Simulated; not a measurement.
**Simulated STM of Ni(221)**

Aim: Tersoff-Hamann images and vacuum spectra of Ni(221).

Main program and level: unnamed code; plane-wave DFT, PBE-D3(BJ), built-in PAW, in the first sound run; inputs show where later runs differ.

### 1. Starting point

The cell holds 16 atoms: 16 Ni. Its edges and angles: a = 2.489 Å, b = 7.467 Å, c = 25.800 Å, α = 90.0°, β = 90.0°, γ = 90.0°. Vacuum lies along c.

### 2. Relaxing the slab

The structure is relaxed first, because levels and dipoles at a surface follow the positions of the outer atoms.

input.yaml reads:

```yaml
crystal:
  lattice:
    - [2.48901587, 0.0, 0.0]
    - [0.0, 7.46704761, 0.0]
    - [0.0, 0.0, 25.8]
  atoms:
    - { symbol: Ni, position: [0.5, 0.83333333, 0.3294573643], spin: 0.7 }
    - { symbol: Ni, position: [0.0, 0.11111111, 0.3521963824], spin: 0.7 }
    - { symbol: Ni, position: [0.5, 0.38888889, 0.3749354005], spin: 0.7 }
    - { symbol: Ni, position: [0.0, 0.66666667, 0.3976744186], spin: 0.7 }
    - { symbol: Ni, position: [0.5, 0.94444444, 0.4204134367], spin: 0.7 }
    - { symbol: Ni, position: [0.0, 0.22222222, 0.4431524548], spin: 0.7 }
    - { symbol: Ni, position: [0.5, 0.5, 0.4658914729], spin: 0.7 }
    - { symbol: Ni, position: [0.0, 0.77777778, 0.488630491], spin: 0.7 }
    - { symbol: Ni, position: [0.5, 0.05555556, 0.511369509], spin: 0.7 }
    - { symbol: Ni, position: [0.0, 0.33333333, 0.5341085271], spin: 0.7 }
    - { symbol: Ni, position: [0.5, 0.61111111, 0.5568475452], spin: 0.7 }
    - { symbol: Ni, position: [0.0, 0.88888889, 0.5795865633], spin: 0.7 }
    - { symbol: Ni, position: [0.5, 0.16666667, 0.6023255814], spin: 0.7 }
    - { symbol: Ni, position: [0.0, 0.44444444, 0.6250645995], spin: 0.7 }
    - { symbol: Ni, position: [0.5, 0.72222222, 0.6478036176], spin: 0.7 }
    - { symbol: Ni, position: [0.0, 0.0, 0.6705426357], spin: 0.7 }
magnetization:
  spin_polarized: true
kpoints:
  mp_grid: { grid: [11, 4, 1] }
hamiltonian:
  xc: pbe
  dispersion: d3bj
scf:
  occupations: { method: fermi_dirac, width: 0.1 }
  convergence: { dr2_threshold: 1.0e-08 }
efield:
  axis: 3
  dipole_correction: true
  ramp_position: 0.97
  ramp_width: 0.06
relax:
  f_tol: 0.015
  max_steps: 90
  constraints: [{ sites: [0, 1, 2, 3, 4] }]
output:
  write_potential: true
  write_density: true
  volumetric_format: npy
```

The run is started by

```console
$ dft run input.yaml --threads 4 --pin off --max-ram 12288MiB --backend cpu --events-out ev --progress --plain --runs-dir out
```

Numbers of over 12 decimals in the logs are rounded to 6 here.

The log of the run:

```text
Engine: dft, x86_64-unknown-linux-gnu
Pseudopotentials: kind: paw
Pseudopotential: Ni, paw, valence charge 18, recommended cutoff 420 eV (normal), Ni.paw
Functional definition: PBE
  parameter kappa = 0.804
  parameter beta = 0.066725
  exchange = pbe_x(kappa = kappa, mu = beta*pi^2/3)
  correlation = pbe_c(beta = beta)
Crystal: 16 atoms, lattice volume = 479.508 Å³
Basis set: ecut = 420 eV, 9355 PW (Γ), exchange–correlation on 36×100×360 points (8 copies of the dense FFT grid, shifted against one another)
Bands: 180, of which v1, the nominal top of the filled ones, is band 144 counted from 1 (143 counted from 0)
Symmetry: 2 space group operations
k-points: 18 of 44 (time reversal used)
Non-local potential: Ni, projectors of the file, l = 0: 3, l = 1: 2, l = 2: 3, l = 3: 1
PAW form: soft (Blöchl's): semilocal exchange-correlation on the pseudo side does not see the compensation charge
PAW one-centre angular grid: Ni, 590 points (default); XC on 64 Gauss nodes
Initial density: superposition of atomic densities (neutral atoms: chi_scale 0, normalization atom)
Starting moments: Σ|m| = 11.2 μB on 16 of 16 sites
Initial wavefunctions: pseudopotential atomic-orbital guess
Functional: x = pbe(κ = 0.804, μ = 0.219515), c = pbe(β = 0.066725)
SCF iter   1: F=—  HF=-93421.563138 eV  |F-HF|=—  |Δ(HF+E_count)|=         —  Δρ=2.96e-2 (↑1.35e-2 ↓2.96e-2)  dr2=1.43e1  dr2_m=1.09e0  M=11.951 μB ∫|m|=12.530 μB  β_m=1.00  ethr=3.10e-3  p=0.000 e·Å  D=1.97e-13 V/Å  ΔV_dip=-0.00 eV  dr2_dipole=3.50e-8  V_vac-E_F(+/−)=7.22/7.22 eV  ⟨swp⟩=8.4  Hψ=29933  notcnv=0  defer=428
Mixer restart at iter 1: flushing history
efield: sawtooth ramp at fractional position 0.9700 (set: `efield.ramp_position`, or a place that a band, a saddle search or an elastic batch's reference lends), width 0.0600; the density the first Hamiltonian is built on has a dipole p = 0.000 e·Å; the dipole correction subtracts the counter field D = 1.97e-13 V/Å, which shifts the + side's vacuum level by -0.00 eV against the − side's; the planar-averaged density in the ramp window peaks in size at 2.3e-5 e/Å³
preconditioner: auto → LDOS  [metal: Δε(μ)=0.003 eV  Ē_g=7.188 eV  σ=0.100 eV  W_gap=0.01  n_scr=88 (ndim 8)  ℏωp=21.4 eV  f_vac=0.577  D(μ)=31.74/eV (n_scr^D=350)]
spin=Collinear: LDOS preconditioning applied to the charge; magnetization (m = ρ↑ − ρ↓) channel mixes plain (no charge-response kernel on spin).
SCF iter   2: F=—  HF=-93423.395489 eV  |F-HF|=—  |Δ(HF+E_count)|=    1.83e0  Δρ=1.49e-2 (↑1.49e-2 ↓1.18e-2)  dr2=2.90e0  dr2_m=2.52e-2  M=11.753 μB ∫|m|=12.883 μB  β_m=0.31  ethr=3.10e-3  p=0.000 e·Å  D=3.08e-5 V/Å  ΔV_dip=-0.00 eV  dr2_dipole=1.01e-5  V_vac-E_F(+/−)=6.16/6.17 eV  ⟨swp⟩=2.1  Hψ=10702  notcnv=0  defer=584
density mixer auto → msr1: a metal under ldos (density of states about μ 3.86 of a free-electron gas's, 88 screened modes)
SCF iter   3: F=—  HF=-93428.992651 eV  |F-HF|=—  |Δ(HF+E_count)|=    5.60e0  Δρ=6.21e-3 (↑6.21e-3 ↓5.52e-3)  dr2=6.27e-1  dr2_m=1.46e-2  M=11.729 μB ∫|m|=12.916 μB  β_m=0.46  ethr=1.01e-3  p=-0.000 e·Å  D=-6.46e-5 V/Å  ΔV_dip=0.00 eV  dr2_dipole=3.41e-7  V_vac-E_F(+/−)=5.69/5.69 eV  ⟨swp⟩=2.7  Hψ=10599  notcnv=0  defer=588
SCF iter   4: F=—  HF=-93434.773059 eV  |F-HF|=—  |Δ(HF+E_count)|=    5.78e0  Δρ=6.98e-3 (↑5.07e-3 ↓6.98e-3)  dr2=4.38e-1  dr2_m=1.08e-2  M=11.399 μB ∫|m|=12.849 μB  β_m=0.73  ethr=2.18e-4  p=-0.000 e·Å  D=-9.14e-5 V/Å  ΔV_dip=0.00 eV  dr2_dipole=2.19e-5  V_vac-E_F(+/−)=5.07/5.07 eV  ⟨swp⟩=2.6  Hψ=11658  notcnv=0  defer=601
SCF iter   5: F=—  HF=-93436.469367 eV  |F-HF|=—  |Δ(HF+E_count)|=    1.70e0  Δρ=4.07e-3 (↑2.23e-3 ↓4.07e-3)  dr2=1.31e-1  dr2_m=8.57e-3  M=10.964 μB ∫|m|=12.541 μB  β_m=0.73  ethr=1.52e-4  p=0.000 e·Å  D=1.63e-4 V/Å  ΔV_dip=-0.00 eV  dr2_dipole=2.14e-5  V_vac-E_F(+/−)=4.82/4.82 eV  ⟨swp⟩=2.6  Hψ=12558  notcnv=0  defer=598
SCF iter   6: F=—  HF=-93436.476231 eV  |F-HF|=—  |Δ(HF+E_count)|=         —  Δρ=4.04e-3 (↑1.25e-3 ↓4.04e-3)  dr2=5.51e-2  dr2_m=2.48e-2  M=10.655 μB ∫|m|=12.211 μB  β_m=0.73  ethr=4.56e-5  p=-0.000 e·Å  D=-5.61e-5 V/Å  ΔV_dip=0.00 eV  dr2_dipole=7.69e-7  V_vac-E_F(+/−)=4.82/4.82 eV  ⟨swp⟩=2.1  Hψ=10525  notcnv=0  defer=609
SCF iter   7: F=—  HF=-93436.465502 eV  |F-HF|=—  |Δ(HF+E_count)|=   1.07e-2  Δρ=1.99e-3 (↑9.65e-4 ↓1.99e-3)  dr2=2.36e-2  dr2_m=2.47e-3  M=10.662 μB ∫|m|=12.205 μB  β_m=0.76  ethr=1.91e-5  p=-0.000 e·Å  D=-1.53e-6 V/Å  ΔV_dip=0.00 eV  dr2_dipole=8.07e-6  V_vac-E_F(+/−)=4.77/4.77 eV  ⟨swp⟩=2.0  Hψ=9287  notcnv=0  defer=604
SCF iter   8: F=—  HF=-93436.470744 eV  |F-HF|=—  |Δ(HF+E_count)|=   5.24e-3  Δρ=1.03e-3 (↑6.85e-4 ↓1.03e-3)  dr2=8.83e-3  dr2_m=2.09e-4  M=10.644 μB ∫|m|=12.182 μB  β_m=0.60  ethr=8.19e-6  p=-0.000 e·Å  D=-1.40e-5 V/Å  ΔV_dip=0.00 eV  dr2_dipole=2.58e-5  V_vac-E_F(+/−)=4.75/4.75 eV  ⟨swp⟩=2.0  Hψ=10609  notcnv=0  defer=606
SCF iter   9: F=—  HF=-93436.469008 eV  |F-HF|=—  |Δ(HF+E_count)|=   1.74e-3  Δρ=2.23e-4 (↑1.74e-4 ↓2.23e-4)  dr2=5.59e-4  dr2_m=3.63e-5  M=10.633 μB ∫|m|=12.171 μB  β_m=0.57  ethr=3.07e-6  p=-0.000 e·Å  D=-3.25e-5 V/Å  ΔV_dip=0.00 eV  dr2_dipole=1.31e-6  V_vac-E_F(+/−)=4.74/4.74 eV  ⟨swp⟩=2.8  Hψ=13032  notcnv=0  defer=606
SCF iter  10: F=—  HF=-93436.469077 eV  |F-HF|=—  |Δ(HF+E_count)|=   6.96e-5  Δρ=9.13e-5 (↑5.61e-5 ↓9.13e-5)  dr2=5.04e-5  dr2_m=1.31e-5  M=10.627 μB ∫|m|=12.169 μB  β_m=0.62  ethr=1.94e-7  p=0.000 e·Å  D=1.40e-5 V/Å  ΔV_dip=-0.00 eV  dr2_dipole=1.45e-7  V_vac-E_F(+/−)=4.73/4.73 eV  ⟨swp⟩=2.4  Hψ=10238  notcnv=0  defer=606
SCF iter  11: F=—  HF=-93436.469094 eV  |F-HF|=—  |Δ(HF+E_count)|=   1.67e-5  Δρ=5.49e-5 (↑4.66e-5 ↓5.49e-5)  dr2=2.71e-5  dr2_m=3.04e-6  M=10.626 μB ∫|m|=12.170 μB  β_m=0.59  ethr=1.75e-8  p=-0.000 e·Å  D=-2.39e-5 V/Å  ΔV_dip=0.00 eV  dr2_dipole=5.72e-7  V_vac-E_F(+/−)=4.73/4.73 eV  ⟨swp⟩=2.0  Hψ=10940  notcnv=0  defer=605
SCF iter  12: F=—  HF=-93436.469095 eV  |F-HF|=—  |Δ(HF+E_count)|=   1.24e-6  Δρ=2.87e-5 (↑2.87e-5 ↓2.72e-5)  dr2=8.28e-6  dr2_m=1.19e-6  M=10.626 μB ∫|m|=12.171 μB  β_m=0.51  ethr=9.42e-9  p=0.000 e·Å  D=9.33e-6 V/Å  ΔV_dip=-0.00 eV  dr2_dipole=1.10e-6  V_vac-E_F(+/−)=4.73/4.73 eV  ⟨swp⟩=2.3  Hψ=11803  notcnv=0  defer=605
SCF iter  13: F=—  HF=-93436.469095 eV  |F-HF|=—  |Δ(HF+E_count)|=   4.64e-7  Δρ=1.15e-5 (↑1.05e-5 ↓1.15e-5)  dr2=5.10e-7  dr2_m=3.59e-7  M=10.627 μB ∫|m|=12.172 μB  β_m=0.65  ethr=2.87e-9  p=0.000 e·Å  D=4.72e-8 V/Å  ΔV_dip=-0.00 eV  dr2_dipole=4.71e-8  V_vac-E_F(+/−)=4.73/4.73 eV  ⟨swp⟩=2.1  Hψ=9580  notcnv=0  defer=605
[...]
SCF iter   9: F=—  HF=-93436.564258 eV  |F-HF|=—  |Δ(HF+E_count)|=   2.24e-9  Δρ=3.48e-6 (↑2.32e-6 ↓3.48e-6)  dr2=1.75e-7  dr2_m=2.04e-8  M=10.582 μB ∫|m|=12.090 μB  β_m=0.57  ethr=2.70e-10  p=-0.002 e·Å  D=-8.58e-4 V/Å  ΔV_dip=0.02 eV  dr2_dipole=4.45e-8  V_vac-E_F(+/−)=4.75/4.72 eV  ⟨swp⟩=2.0  Hψ=9276  notcnv=0  defer=619
SCF iter  10: F=—  HF=-93436.564258 eV  |F-HF|=—  |Δ(HF+E_count)|=   4.40e-8  Δρ=2.35e-6 (↑2.35e-6 ↓1.93e-6)  dr2=4.87e-8  dr2_m=4.69e-9  M=10.582 μB ∫|m|=12.090 μB  β_m=0.49  ethr=6.07e-11  p=-0.002 e·Å  D=-8.56e-4 V/Å  ΔV_dip=0.02 eV  dr2_dipole=2.63e-9  V_vac-E_F(+/−)=4.75/4.72 eV  ⟨swp⟩=2.1  Hψ=9527  notcnv=0  defer=619
SCF iter  11: F=—  HF=-93436.564258 eV  |F-HF|=—  |Δ(HF+E_count)|=   7.58e-9  Δρ=7.85e-7 (↑7.85e-7 ↓5.41e-7)  dr2=3.26e-9  dr2_m=1.06e-9  M=10.582 μB ∫|m|=12.090 μB  β_m=0.46  ethr=1.69e-11  p=-0.002 e·Å  D=-8.57e-4 V/Å  ΔV_dip=0.02 eV  dr2_dipole=1.87e-10  V_vac-E_F(+/−)=4.75/4.72 eV  ⟨swp⟩=2.1  Hψ=10356  notcnv=0  defer=619
SCF iter  12: F=—  HF=-93436.564258 eV  |F-HF|=—  |Δ(HF+E_count)|=   5.40e-9  Δρ=5.47e-7 (↑5.47e-7 ↓3.58e-7)  dr2=1.25e-9  dr2_m=7.90e-10  M=10.582 μB ∫|m|=12.090 μB  β_m=0.73  ethr=1.13e-12  p=-0.002 e·Å  D=-8.57e-4 V/Å  ΔV_dip=0.02 eV  dr2_dipole=1.13e-11  V_vac-E_F(+/−)=4.75/4.72 eV  ⟨swp⟩=3.3  Hψ=12669  notcnv=0  defer=619
SCF iter  13: F=—  HF=-93436.564258 eV  |F-HF|=—  |Δ(HF+E_count)|=   9.31e-9  Δρ=4.91e-7 (↑3.66e-7 ↓4.91e-7)  dr2=1.40e-9  dr2_m=4.14e-10  M=10.582 μB ∫|m|=12.090 μB  β_m=0.76  ethr=1.00e-12  p=-0.002 e·Å  D=-8.58e-4 V/Å  ΔV_dip=0.02 eV  dr2_dipole=1.50e-10  V_vac-E_F(+/−)=4.75/4.72 eV  ⟨swp⟩=2.0  Hψ=9456  notcnv=0  defer=619
SCF iter  14: F=-93436.564258 eV  HF=-93436.564259 eV  |F-HF|=7.33e-9  |Δ(HF+E_count)|=   5.20e-9  Δρ=7.24e-7 (↑3.43e-7 ↓7.24e-7)  dr2=6.78e-9  dr2_m=2.65e-10  M=10.582 μB ∫|m|=12.090 μB  ethr=1.00e-12  p=-0.002 e·Å  D=-8.59e-4 V/Å  ΔV_dip=0.02 eV  dr2_dipole=1.26e-9  V_vac-E_F(+/−)=4.75/4.72 eV  ⟨swp⟩=6.0  Hψ=41554  notcnv=0
SCF 4 converged in 14 iterations: F = -93436.564258 eV  dr2 = 6.78e-9
relax step   4: F+E_penalty+E_count = -93436.56425849 eV  Δ(F+E_penalty+E_count) = -6.163e-4 eV  max|allowed force component| = 1.427e-2 eV/Å  Δτ_max = 0.0157 Å  (14 SCF iters, accepted)
NSCF: frozen V_eff on 18 k-points
the band table was solved once a step of the walk had ended and its energy, with any forces and stress, was formed, with the checks that follow a solve (30346 applications of the Hamiltonian). They found nothing against the state; the energy, forces and stress were not computed again (output.eigenvalues in the input reference)
WARN: The output density's exchange-correlation potential varies sharply where the density is thin. Do not read a vacuum level from v_tot or v_xc, or from such a field of the output density. On a cell that repeats whose density bears no net charge and no dipole along the vacuum's axis use v_es (v_loc + v_h of the components); under efield.dipole_correction with no amplitude use v_es + v_field, which holds any externa [...]
SCF converged after 14 iterations
Magnetization: 10.5821 μB (149.2910 up, 138.7090 down)
Absolute magnetization: 12.1021 μB (∫|ρ↑−ρ↓|, with the PAW one-centre terms)
Spin contamination: 0.1468 ħ² per cell (⟨S²⟩ above its minimum at these occupations)
Per-site moments (μB) at R_I (Å): [(0.775581, 1.026719), (0.736770, 1.017916), (0.727838, 1.014614), (0.647748, 1.014491), (0.706390, 1.004653), (0.689138, 1.013137), (0.662776, 1.008709), (0.661985, 1.001025), (0.667773, 1.004653), (0.660085, 1.013137), (0.690764, 1.006453), (0.706160, 0.976059), (0.646382, 0.998789), (0.726598, 1.013960), (0.729626, 1.006453), (0.765299, 0.976059)]
Free energy (F): -93436.564258 eV
Harris-Foulkes:  -93436.564259 eV  (|F-HF|=7.33e-9)
Internal energy: -93435.650423 eV  (E = F + TS)
E sigma→0 (E₀):  -93436.107341 eV
Entropy (-TS):   -0.913836 eV (-57.115 meV/atom)
Fermi energy:    3.627677 eV
Dipole field:    D = -0.000890 V/Å  (p = -0.002358 e·Å, saw-weighted, corrected)
Work function:   Φ+ = 4.7464 eV   Φ− = 4.7234 eV
Levels:          The Fermi level and band energies are counted from a zero that moves with the ramp; work functions are not
--- Per-component energies (eV) ---
  E_band       = -8704.906569
  E_kinetic    = 4508.630686
  E_local      = -772198.463930  (includes V_loc(G=0)·N_el)
  E_nonlocal   = 10189.772583
  E_hartree    = 379481.584288
  E_xc         = -1347.140481
  E_vxc        = -1736.192303  (∫ρ·V_xc dr)
  E_paw        = -26091.173031  (= ΣΔE_a)
  E_vpaw       = -8431.818359  (= ΣTr[D̂ρ^β])
  E_aug_tail   = 0.008719  (compensation charges beyond the density's cutoff)
  E_efield     = 0.000001  (sawtooth field / dipole correction)
  E_vefield    = -0.013506  (∫n·V_field dr)
  E_ewald      = 312026.838407
  E_disp       = -5.707665  (pairwise vdW)
  E_smearing   = -0.913836  (= −TS)
  E_closure    = -0.000000  (closes the sum)
  Σ components = -93436.564258   (vs F -93436.564258, Δ=0.00e0)
--- Forces (eV/Å), atoms counted from 1 ---
  atom   1  Ni     0.00000000     0.15971118     0.75438346
  atom   2  Ni     0.00000000    -0.14429183     0.08665975
  atom   3  Ni     0.00000000     0.03405797    -0.07026181
  atom   4  Ni     0.00000000    -0.03372481    -0.46429097
  atom   5  Ni     0.00000000    -0.01668721    -0.31031401
  atom   6  Ni     0.00000000     0.00101524     0.00024613
  atom   7  Ni     0.00000000    -0.00094399    -0.00088322
  atom   8  Ni     0.00000000     0.00027384     0.00049166
  atom   9  Ni     0.00000000     0.00007666     0.00119620
  atom  10  Ni     0.00000000     0.00092707     0.00265364
  atom  11  Ni     0.00000000    -0.00265738     0.00112587
  atom  12  Ni     0.00000000     0.00489579     0.01137755
  atom  13  Ni     0.00000000     0.00020780     0.00477158
  atom  14  Ni     0.00000000     0.00491126    -0.00216842
  atom  15  Ni     0.00000000     0.00312495    -0.00069883
  atom  16  Ni     0.00000000    -0.01089253    -0.01426743
  max |Σ_I F_I| component: 2.11e-5 eV/Å
--- Band table (eV; the first three rows and the last of 36) ---
  k-point 0 ↑: bands = [... 140 lower, 2.7960, 2.8656, 2.8717, 2.9185, 2.9429, 2.9783, 3.0085, 3.0161, ... 32 higher]
  k-point 1 ↑: bands = [... 140 lower, 2.8357, 2.8742, 2.8886, 2.9075, 2.9378, 2.9594, 2.9879, 3.0141, ... 32 higher]
  k-point 2 ↑: bands = [... 140 lower, 2.8740, 2.9181, 2.9626, 2.9899, 3.0026, 3.0094, 3.0340, 3.0694, ... 32 higher]
  k-point 17 ↓: bands = [... 140 lower, 3.9395, 3.9761, 3.9841, 4.0044, 4.4140, 4.4308, 4.7986, 4.8710, ... 32 higher]
--- Relaxed structure (4 steps of the walk, 4 accepted, 0 SCFs on fresh bases) ---
  F+E_penalty+E_count = -93436.56425849 eV   max|allowed force component| = 1.427e-2 eV/Å
  atoms:
    - { symbol: Ni, position: [0.5, 0.833333, 0.3294573643] }
    - { symbol: Ni, position: [0.0, 0.111111, 0.352196] }
    - { symbol: Ni, position: [0.5, 0.38888889, 0.3749354005] }
    - { symbol: Ni, position: [0.0, 0.666667, 0.397674] }
    - { symbol: Ni, position: [0.5, 0.944444, 0.4204134367] }
    - { symbol: Ni, position: [0.0, 0.224596, 0.442026] }
    - { symbol: Ni, position: [0.5, 0.501615, 0.464593] }
    - { symbol: Ni, position: [0.0, 0.778368, 0.487589] }
    - { symbol: Ni, position: [0.5, 0.057101, 0.509004] }
    - { symbol: Ni, position: [0.0, 0.332643, 0.531941] }
    - { symbol: Ni, position: [0.5, 0.609186, 0.554115] }
    - { symbol: Ni, position: [0.0, 0.890402, 0.575882] }
    - { symbol: Ni, position: [0.5, 0.171658, 0.600188] }
    - { symbol: Ni, position: [0.0, 0.445410, 0.621939] }
    - { symbol: Ni, position: [0.5, 0.721499, 0.642922] }
    - { symbol: Ni, position: [0.0, -0.00475047, 0.662430] }
```

Elapsed: 13 min, on 4 threads of AMD EPYC 7R13 (Zen 3), shared host; peak memory 3.3 GiB.

Step by step:

| step | energy less that of the first step (eV) | largest force component (eV/Å) |
| --- | --- | --- |
| 1 | 0.0000 | 0.7638 |
| 2 | -0.0621 | 0.4601 |
| 3 | -0.0945 | 0.0694 |
| 4 | -0.0952 | 0.0143 |

Forces are held to the 2 operations that the run works with; a distortion that breaks them can't arise in this run.

The atoms that moved most (Å):

| atom | dx | dy | dz | length |
| --- | --- | --- | --- | --- |
| Ni16 | 0.000 | -0.035 | -0.209 | 0.212 |
| Ni15 | 0.000 | -0.005 | -0.126 | 0.126 |
| Ni12 | 0.000 | 0.011 | -0.096 | 0.096 |
| Ni14 | 0.000 | 0.007 | -0.081 | 0.081 |
| Ni11 | 0.000 | -0.014 | -0.071 | 0.072 |
| Ni13 | 0.000 | 0.037 | -0.055 | 0.067 |
| Ni9 | 0.000 | 0.012 | -0.061 | 0.062 |
| Ni10 | 0.000 | -0.005 | -0.056 | 0.056 |

This step gave:

* energy at zero smearing: -93436.1073 eV
* total moment: 10.58 μB
* work function, upper face: 4.746 eV
* work function, lower face: 4.723 eV
* dipole along the normal: -0.002358 e·Å
* step between the vacuum levels: 0.02297 eV

Site moment by atom:

| atom | site moment (μB) |
| --- | --- |
| Ni1 | 0.776 |
| Ni2 | 0.737 |
| Ni3 | 0.728 |
| Ni4 | 0.648 |
| Ni5 | 0.706 |
| Ni6 | 0.689 |
| Ni7 | 0.663 |
| Ni8 | 0.662 |
| Ni9 | 0.668 |
| Ni10 | 0.660 |
| Ni11 | 0.691 |
| Ni12 | 0.706 |
| Ni13 | 0.646 |
| Ni14 | 0.727 |
| Ni15 | 0.730 |
| Ni16 | 0.765 |

The relaxation took 4 steps and lowered the energy by 0.095 eV; the largest force on the free atoms ends at 0.014 eV/Å.

The work function of the upper face is 4.75 eV.

[end of part 1 of 3]

[Logs are printed without paths, hosts, clocks, repeated set-up lines and the standing remarks that a program may print on its own settings, such as how far it seeks lower states.]

[Hosts, paths, dates, database ids (printed as entryN), source tags and the programs' standing remarks are cut or masked in the printed files.]
